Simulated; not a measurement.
# Changing one interface of Cd/AlN/Cd

Aim: how does a layer inserted at one face change the conductance of Cd/AlN/Cd? Both electrodes are Cd hcp(0001); the barrier is AlN zinc blende(111) (whole bilayers). In the first transport cell, after relaxation, the nearest pair of electrode and barrier is Cd–N at 2.76 Å, at a slant, at the lower face and Cd–Al at 3.12 Å, at a slant, at the upper one. Added layers are forced onto the same net, whatever their own spacing. All share a net of side 3.071 Å, which strains the lower electrode by +1.4 % and the barrier by -1.3 %, against typed lattice constants near PBE's. The first steps treat the bulk electrodes alone.

Main program and level: unnamed code; PBE DFT, plane waves, PAW files, in the first sound run; inputs show where later runs differ.

This is a report of a sequence of runs, with most program output left out.

### 1. The starting structure

Symmetry: P6_3/mmc, No. 194, hexagonal system. Conventional cell: a = 3.071 Å, b = 3.071 Å, c = 5.646 Å, α = 90.00°, β = 90.00°, γ = 120.00°. Cd has 12 Cd at 3.07 to 3.33 Å nearest.

### 2. The strained electrode

The electrode is held to the junction's net and relaxed along the normal; its spacing is used for the ideal lead layers.

File input.yaml:

```yaml
crystal:
  lattice:
    - [3.071, 0.0, 0.0]
    - [-1.5355, 2.659564015, 0.0]
    - [0.0, 0.0, 5.646009901]
  atoms:
    - { symbol: Cd, position: [0.0, 0.0, 0.0] }
    - { symbol: Cd, position: [0.3333333333, 0.6666666667, 0.5] }
kpoints:
  mp_grid: { grid: [12, 12, 6] }
scf:
  occupations: { method: fermi_dirac, width: 0.1 }
  max_iter: 150
hamiltonian:
  xc: pbe
relax:
  f_tol: 0.01
  max_steps: 40
  cell: { fix: [a, b, angles] }
```

Run with:

```bash
$ dft run input.yaml --threads 4 --pin off --max-ram 10240MiB --backend cpu --events-out ev --progress --plain --runs-dir out
```

Run time: 9.4 s. Hardware: 4 threads of Intel Xeon at 2.50GHz (Skylake/Cascade Lake), shared host; peak memory 0.41 GiB.

Step by step:

```csv
step,energy less that of the first step (eV),largest force component (eV/Å),pressure (GPa),volume (Å³)
1,0.0000,0.0000,-0.39,46.11
2,-0.0032,0.0000,-0.83,46.68
3,-0.0045,0.0000,-1.38,47.49
4,-0.0045,0.0000,-1.33,47.40
5*,-0.0050,0.0000,-1.33,47.40
```

Relaxation steps marked * repeat the geometry before them on a plane-wave basis chosen anew for their cell, so energy and pressure can jump there.

Forces are held to the 24 operations that the run works with; a distortion that breaks them can't arise in this run.

```csv
"conventional cell, symmetrised",before,after,change
a (Å),3.071,3.071,-0.0 %
b (Å),3.071,3.071,-0.0 %
c (Å),5.646,5.804,+2.8 %
volume (Å³/atom),23.06,23.70,+2.8 %
```

Final coordinates:

```cif
data_structure
_symmetry_space_group_name_H-M 'P 1'
_symmetry_Int_Tables_number 1
_cell_length_a 3.0710
_cell_length_b 3.0710
_cell_length_c 5.8041
_cell_angle_alpha 90.000
_cell_angle_beta 90.000
_cell_angle_gamma 120.000
_cell_volume 47.40
loop_
_atom_site_label
_atom_site_type_symbol
_atom_site_fract_x
_atom_site_fract_y
_atom_site_fract_z
_atom_site_occupancy
Cd1 Cd 0.00000 0.00000 0.00000 1
Cd2 Cd 0.33333 0.66667 0.50000 1
```

Numbers from this step:

```
free energy  : -16508.9084 eV
Fermi energy : 13.07 eV
pressure     : -1.331 GPa
```

### 3. Relaxing the interfaces, 14 atoms, spin none, start network

System of this step: Cd/AlN/Cd. The cell holds 14 atoms: 8 Cd, 3 N and 3 Al. Cell: a = 3.071 Å, b = 3.071 Å, c = 42.044 Å, α = 90.0°, β = 90.0°, γ = 120.0°. Vacuum lies along c.

The starting distances are typed guesses, too rough for a quantity that is exponential in distance. A short slab in vacuum serves: only the barrier and the layers next to it are taken over, and later cells can add or drop layers in the barrier's middle. The dipole correction removes the field that unlike faces would set up across the vacuum.

File input.yaml:

```yaml
crystal:
  lattice:
    - [3.071, 0.0, 0.0]
    - [-1.5355, 2.659564015, 0.0]
    - [0.0, 0.0, 42.0442634074]
  atoms:
    - { symbol: Cd, position: [0.33333333, 0.66666667, 0.1902756607] }
    - { symbol: Cd, position: [0.0, 0.0, 0.2574193023] }
    - { symbol: Cd, position: [0.33333333, 0.66666667, 0.3245629438] }
    - { symbol: Cd, position: [0.0, 0.0, 0.3917065853] }
    - { symbol: "N", position: [0.33333333, 0.66666667, 0.4226841377] }
    - { symbol: Al, position: [0.66666667, 0.33333333, 0.4379261535] }
    - { symbol: "N", position: [0.66666667, 0.33333333, 0.483652201] }
    - { symbol: Al, position: [0.0, 0.0, 0.4988942169] }
    - { symbol: "N", position: [0.0, 0.0, 0.5446202644] }
    - { symbol: Al, position: [0.33333333, 0.66666667, 0.5598622802] }
    - { symbol: Cd, position: [0.66666667, 0.33333333, 0.6082934147] }
    - { symbol: Cd, position: [0.0, 0.0, 0.6754370562] }
    - { symbol: Cd, position: [0.66666667, 0.33333333, 0.7425806977] }
    - { symbol: Cd, position: [0.0, 0.0, 0.8097243393] }
kpoints:
  mp_grid: { grid: [8, 8, 1] }
scf:
  occupations: { method: fermi_dirac, width: 0.1 }
  max_iter: 150
hamiltonian:
  xc: pbe
efield:
  axis: 3
  dipole_correction: true
relax:
  f_tol: 0.04
  max_steps: 60
output:
  forces: true
```

Elapsed: 1.9 min, on 4 threads; peak memory 1.1 GiB; 6.9 min of CPU time.

Relaxation path:

```csv
step,energy less that of the first step (eV),largest force component (eV/Å)
1,0.0000,6.8023
2,-1.5816,3.3881
3,-2.2116,0.9650
4,-2.4517,0.4741
5,-2.5292,0.2120
6,-2.5470,0.2281
7,-2.5563,0.1472
8,-2.5622,0.0929
9,-2.5627,0.0528
10,-2.5632,0.0133
```

The run keeps the 6 symmetry operations that it works with, so distortions that break them were not tested.

The atoms that moved most (Å):

```csv
atom,dx,dy,dz,length
Cd1,0.000,0.000,-0.776,0.776
Cd11,0.000,0.000,0.693,0.693
Cd3,0.000,0.000,-0.654,0.654
Cd2,0.000,0.000,-0.641,0.641
Cd4,0.000,0.000,-0.618,0.618
Cd12,0.000,0.000,0.480,0.480
Cd13,0.000,0.000,0.290,0.290
Cd14,0.000,0.000,0.212,0.212
```

The relaxed structure:

```cif
data_structure
_symmetry_space_group_name_H-M 'P 1'
_symmetry_Int_Tables_number 1
_cell_length_a 3.0710
_cell_length_b 3.0710
_cell_length_c 42.0443
_cell_angle_alpha 90.000
_cell_angle_beta 90.000
_cell_angle_gamma 120.000
_cell_volume 343.40
loop_
_atom_site_label
_atom_site_type_symbol
_atom_site_fract_x
_atom_site_fract_y
_atom_site_fract_z
_atom_site_occupancy
Cd1 Cd 0.33333 0.66667 0.17182 1
Cd2 Cd 0.00000 0.00000 0.24218 1
Cd3 Cd 0.33333 0.66667 0.30901 1
Cd4 Cd 0.00000 0.00000 0.37700 1
N5 N 0.33333 0.66667 0.42733 1
Al6 Al 0.66667 0.33333 0.44171 1
N7 N 0.66667 0.33333 0.48794 1
Al8 Al 0.00000 0.00000 0.50241 1
N9 N 0.00000 0.00000 0.54860 1
Al10 Al 0.33333 0.66667 0.56379 1
Cd11 Cd 0.66667 0.33333 0.62477 1
Cd12 Cd 0.00000 0.00000 0.68684 1
Cd13 Cd 0.66667 0.33333 0.74948 1
Cd14 Cd 0.00000 0.00000 0.81476 1
```

Numbers from this step:

```yaml
free_energy: -68805.9217 eV
fermi_energy: 7.752 eV
```

The largest force component on a free atom ends at 0.013 eV/Å. At one or more of this run's solves the program warned of density in the dipole ramp over its bound, where dipole, forces and levels can be off.

### 4. Transmission over a wide range of energy, inserted clean, atomic planes in the barrier 6

This step: PBE DFT, plane waves, PAW files; ballistic transmission by layer matching between semi-infinite leads.

System of this step: Cd/AlN/Cd. The cell holds 28 atoms: 22 Cd, 3 N and 3 Al. Cell: a = 3.071 Å, b = 3.071 Å, c = 82.122 Å, α = 90.0°, β = 90.0°, γ = 120.0°. Regions: left electrode, 11 atoms (11 Cd); barrier, 6 atoms (3 N and 3 Al); right electrode, 11 atoms (11 Cd). Vacuum lies along c.

The relaxed core is set between ideal electrode layers (this cell holds 6 atomic planes between the electrodes; where that differs from the relaxed slab, whole periods were copied in or cut out without a new relaxation), which the solver continues as semi-infinite leads. A wide energy window on a coarse mesh (12×12) shows where the Fermi level lies against the barrier's bands; the projected density of states shows how far the metals' states reach in.

File input.yaml:

```yaml
crystal:
  lattice:
    - [3.071, 0.0, 0.0]
    - [-1.5355, 2.659564015, 0.0]
    - [0.0, 0.0, 82.1220891909]
  atoms:
    - { symbol: Cd, position: [0.0, 0.0, 0.085238942] }
    - { symbol: Cd, position: [0.33333333, 0.66666667, 0.120576967] }
    - { symbol: Cd, position: [0.0, 0.0, 0.1559149919] }
    - { symbol: Cd, position: [0.33333333, 0.66666667, 0.1912530169] }
    - { symbol: Cd, position: [0.0, 0.0, 0.2265910419] }
    - { symbol: Cd, position: [0.33333333, 0.66666667, 0.2619290668] }
    - { symbol: Cd, position: [0.0, 0.0, 0.2972670918] }
    - { symbol: Cd, position: [0.33333333, 0.66666667, 0.3326051167] }
    - { symbol: Cd, position: [0.0, 0.0, 0.3679431417] }
    - { symbol: Cd, position: [0.33333333, 0.66666667, 0.4032811666] }
    - { symbol: Cd, position: [0.0, 0.0, 0.4380902723] }
    - { symbol: "N", position: [0.33333333, 0.66666667, 0.4638568436] }
    - { symbol: Al, position: [0.66666667, 0.33333333, 0.4712172544] }
    - { symbol: "N", position: [0.66666667, 0.33333333, 0.4948842731] }
    - { symbol: Al, position: [0.0, 0.0, 0.5022948852] }
    - { symbol: "N", position: [0.0, 0.0, 0.5259421085] }
    - { symbol: Al, position: [0.33333333, 0.66666667, 0.5337181547] }
    - { symbol: Cd, position: [0.66666667, 0.33333333, 0.5649396569] }
    - { symbol: Cd, position: [0.0, 0.0, 0.5967188334] }
    - { symbol: Cd, position: [0.66666667, 0.33333333, 0.6320568583] }
    - { symbol: Cd, position: [0.0, 0.0, 0.6673948833] }
    - { symbol: Cd, position: [0.66666667, 0.33333333, 0.7027329082] }
    - { symbol: Cd, position: [0.0, 0.0, 0.7380709332] }
    - { symbol: Cd, position: [0.66666667, 0.33333333, 0.7734089581] }
    - { symbol: Cd, position: [0.0, 0.0, 0.8087469831] }
    - { symbol: Cd, position: [0.66666667, 0.33333333, 0.8440850081] }
    - { symbol: Cd, position: [0.0, 0.0, 0.879423033] }
    - { symbol: Cd, position: [0.66666667, 0.33333333, 0.914761058] }
kpoints:
  mp_grid: { grid: [12, 12, 1] }
scf:
  occupations: { method: fermi_dirac, width: 0.1 }
  max_iter: 150
hamiltonian:
  xc: pbe
output:
  transmission:
    kmesh: [12, 12]
    e_range: [-2.5, 2.5]
    de: 0.1
    leads: [[4, 6], [22, 24]]
  dos: { projected: true, e_range: [-6, 5], de: 0.05 }
  write_potential: true
  write_density: true
  volumetric_format: npy
```

The job ended after 5.1 min (4 threads; peak memory 5.8 GiB; 20 min of CPU time).

This step gave:

```yaml
free_energy: -184368.3429 eV
fermi_energy: 10.50 eV
level_to_which_the_leads_are_filled: 0 eV from the Fermi level
transmission_at_the_fermi_level_a_spin_zone_mean: 0.007200
channels_of_the_lower_lead: 0.6597
channels_of_the_upper_lead: 0.6597
potential_step_in_the_lower_lead: 32.3 meV
potential_step_in_the_upper_lead: 22.1 meV
```

One spin. Table of transmission, zone mean by energy, zero at the Fermi level:

energy (eV), transmission, zone mean and a bar:
```
    -2.50      0.160 ##################
    -2.40      0.260 ##############################
    -2.30      0.165 ###################
    -2.00      0.073 ########
    -1.80      0.058 ######
    -1.50      0.043 ####
    -1.30      0.028 ##
    -1.10      0.023 ##
    -0.80      0.015 #
    -0.60      0.011 
    -0.40      0.008 
    -0.10      0.007 
     0.00      0.007 
     0.10      0.007 
     0.40      0.010 
     0.60      0.010 
     0.80      0.011 #
     1.10      0.017 #
     1.30      0.013 #
     1.50      0.018 #
     1.80      0.021 ##
     2.00      0.031 ###
     2.30      0.061 ######
     2.50      0.086 #########
```

One spin. The open channels, zone mean by energy, zero at the Fermi level:

```csv
energy (eV),lower lead,upper lead
-2.50,0.715,0.715
-2.30,0.674,0.674
-2.20,0.674,0.674
-2.00,0.694,0.694
-1.80,0.840,0.715
-1.60,0.799,0.799
-1.50,0.757,0.715
-1.30,0.757,0.757
-1.10,0.799,0.799
-0.90,0.799,0.799
-0.80,0.924,0.882
-0.60,0.590,0.590
-0.40,0.507,0.590
-0.30,0.507,0.507
-0.10,0.618,0.618
0.00,0.660,0.660
0.10,0.826,0.826
0.30,0.993,0.993
0.40,1.01,0.993
0.60,0.840,0.924
0.80,0.965,0.965
0.90,1.05,1.13
1.10,1.10,1.10
1.30,1.13,1.05
1.50,1.13,1.13
1.60,1.22,1.13
1.80,1.19,1.19
2.00,1.24,1.24
2.20,1.19,1.15
2.30,1.36,1.36
2.50,1.19,1.19
```

Transmission over k1 and k2. At 0.0000 eV from the Fermi level.

Ten even steps from '0' (0.0000) to '9' (0.0883):
```
000000000110
000000000101
000000000011
000012100000
000025520000
200015951000
000002552000
000000121000
011000000000
010100000000
001100000000
200000200000
```
Columns: k1 (b1) from -0.5 to 0.417; rows upwards: k2 (b2) from -0.5 to 0.417.

Open channels of the lower lead over k1 and k2. At 0.0000 eV from the Fermi level.

Ten even steps from '_' (0.00) to '@' (2.00):
```
__________________++++__
++____++++++____++++@@++
++__++++++++++++__++++++
++__++++++++++++++__++__
____++++++++++++++++____
@@____++++++++++++++____
______++++++++++++++++__
++__++__++++++++++++++__
++++++++__++++++++++++__
++++@@++++____++++++____
____++++________________
@@__++++++__@@__++++++__
```
Columns: k1 (b1) from -0.5 to 0.417; rows upwards: k2 (b2) from -0.5 to 0.417.

Projected DOS an atom over height of the atomic layer and energy from the Fermi level. Layers: Cd Cd Cd Cd Cd Cd Cd Cd Cd Cd Cd N Al N Al N Al Cd Cd Cd Cd Cd Cd Cd Cd Cd Cd Cd; projections on atoms miss part of the total, and the computed bands can run out at the top of the range; a column is the mean of 2 neighbouring layers, the last of those left over.

Values in states/eV, 22 rows by 14 columns, each cell a mean:
```
0.02 0.03 0.03 0.03 0.03 0.12 0.30 0.25 0.23 0.03 0.03 0.03 0.03 0.02
0.03 0.04 0.04 0.04 0.04 0.10 0.23 0.30 0.23 0.04 0.03 0.04 0.04 0.03
0.04 0.03 0.03 0.03 0.04 0.09 0.16 0.25 0.21 0.04 0.04 0.03 0.03 0.04
0.05 0.04 0.04 0.04 0.05 0.07 0.12 0.19 0.23 0.05 0.05 0.04 0.04 0.05
0.06 0.05 0.06 0.06 0.07 0.07 0.06 0.09 0.18 0.07 0.05 0.06 0.05 0.06
0.09 0.09 0.09 0.08 0.09 0.09 0.05 0.07 0.18 0.09 0.09 0.08 0.09 0.09
0.11 0.11 0.10 0.11 0.10 0.10 0.03 0.05 0.19 0.13 0.11 0.11 0.12 0.11
0.15 0.14 0.15 0.15 0.13 0.13 0.03 0.04 0.18 0.17 0.14 0.14 0.14 0.15
0.16 0.16 0.16 0.16 0.17 0.14 0.03 0.05 0.18 0.15 0.16 0.16 0.16 0.17
0.15 0.17 0.16 0.15 0.16 0.15 0.02 0.05 0.19 0.11 0.17 0.18 0.16 0.14
0.08 0.09 0.09 0.10 0.16 0.23 0.03 0.05 0.20 0.11 0.09 0.08 0.09 0.09
0.15 0.14 0.14 0.14 0.13 0.26 0.04 0.05 0.16 0.13 0.13 0.14 0.14 0.15
0.19 0.16 0.17 0.17 0.17 0.40 0.08 0.06 0.15 0.17 0.18 0.18 0.17 0.20
0.21 0.22 0.21 0.22 0.19 0.78 0.23 0.09 0.16 0.23 0.23 0.23 0.23 0.23
0.25 0.24 0.24 0.24 0.26 0.90 0.73 0.21 0.16 0.24 0.23 0.22 0.23 0.24
0.27 0.26 0.26 0.24 0.22 0.60 0.69 0.61 0.20 0.24 0.25 0.26 0.25 0.26
0.27 0.26 0.26 0.27 0.24 0.44 0.72 0.66 0.21 0.25 0.25 0.25 0.25 0.26
0.26 0.25 0.23 0.23 0.25 0.40 0.75 0.75 0.24 0.24 0.23 0.25 0.25 0.28
0.25 0.22 0.23 0.23 0.24 0.36 0.45 0.53 0.21 0.21 0.24 0.22 0.22 0.25
0.24 0.22 0.24 0.23 0.23 0.30 0.42 0.60 0.24 0.22 0.23 0.24 0.22 0.23
0.20 0.20 0.20 0.20 0.19 0.32 0.32 0.35 0.18 0.21 0.20 0.20 0.20 0.20
0.18 0.20 0.19 0.19 0.18 0.60 0.50 0.29 0.14 0.19 0.19 0.19 0.20 0.18
```
Columns: height of the atomic layer (Å) from 8.45 to 73.7 (not evenly spaced); rows upwards: energy from the Fermi level (eV) from -6 to 5.

At the Fermi level the transmission is 0.0072, as a zone mean for one spin on this coarse mesh. At the Fermi level the layers of this cell's barrier hold from 0.016 to 0.22 states an eV and atom. In the worse lead the potential repeats within 32 meV, which the program flags as too much for a lead, so G carries that doubt.

### 5. Conductance on a fine mesh, inserted clean, atomic planes in the barrier 6

The conductance needs T(E) within ten thermal energies of the Fermi level, on steps under 1.5 kT, and a finer mesh (30×30), since the current can rest on few wavevectors.

input.yaml, as its differences from that of step 4:

```diff
@@ -43,9 +43,5 @@
   transmission:
-    kmesh: [12, 12]
-    e_range: [-2.5, 2.5]
-    de: 0.1
+    kmesh: [30, 30]
+    e_range: [-0.26, 0.27]
+    de: 0.0375
     leads: [[4, 6], [22, 24]]
-  dos: { projected: true, e_range: [-6, 5], de: 0.05 }
-  write_potential: true
-  write_density: true
-  volumetric_format: npy
```

It took 6.1 min on 4 threads; peak memory 4.9 GiB; 22 min of CPU time.

This step gave:

One spin. The transmission, zone mean by energy, zero at the Fermi level:

```csv
energy (eV),"transmission, zone mean"
-0.260,0.00784
-0.223,0.00744
-0.185,0.00718
-0.147,0.00683
-0.110,0.00689
-0.072,0.00674
-0.035,0.00694
0.003,0.00753
0.040,0.00663
0.077,0.00683
0.115,0.00702
0.152,0.00723
0.190,0.00743
0.228,0.00757
0.265,0.00802
```

One spin. The open channels, zone mean by energy, zero at the Fermi level:

```csv
energy (eV),lower lead,upper lead
-0.260,0.641,0.641
-0.223,0.651,0.641
-0.185,0.654,0.668
-0.147,0.639,0.681
-0.110,0.666,0.639
-0.072,0.686,0.666
-0.035,0.699,0.726
0.003,0.706,0.699
0.040,0.726,0.726
0.077,0.719,0.726
0.115,0.746,0.706
0.152,0.786,0.746
0.190,0.772,0.786
0.228,0.792,0.799
0.265,0.839,0.799
```

Transmission over k1 and k2. At 0.0025 eV from the Fermi level.

Ten even steps from '_' (0.0000) to '@' (0.0858), each cell a mean:
```
....__________________________......______________________..
______________________________________________......________
++____________________________________++______..____________
______________________________________________..______....__
________________________________________________..____..____
__________________________________________________..________
__________________................__________________________
++________________..::::------::....________________++______
__________________..::--==++++++--::..______________________
..________________..::--++##%%%%**==::....________________..
::..______________....--==##@@@@%%**==::....______________..
..::________________..::--==##%%%%##++--::..________________
__..__________________....--==++****++--::..________________
++______++________________..::----==----::..________________
____________________________......::::......________________
________________________________..........__________________
______..__..________________________________________________
______..______..____________________________________________
++____________..______++____________________________________
__________......____________________________________________
....______________________..________________________________
::::____++____________++____::::..____++____________++____..
```
Columns: k1 (b1) from -0.5 to 0.467; rows upwards: k2 (b2) from -0.5 to 0.467.

G = 6.7e12 S/m² (1/G = 0.150 Ω µm²). The largest error estimate is 22 %, from the leads' potential steps. In the worse lead the potential repeats within 32 meV, which the program flags as too much for a lead, so G carries that doubt. By hand, Landauer's formula with T at one energy: G = (e²/h) ΣT / A = 3.874e-5 S × 0.0151 / 8.168 Å² = 7.1e12 S/m², with T summed over both spins. The printed value averages T over the Fermi window and is 0.93 times this.

[end of part 1 of 3]

[Logs are printed without paths, hosts, clocks, repeated set-up lines and the standing remarks that a program may print on its own settings, such as how far it seeks lower states.]

[Hosts, paths, dates, database ids (printed as entryN), source tags and the programs' standing remarks are cut or masked in the printed files.]
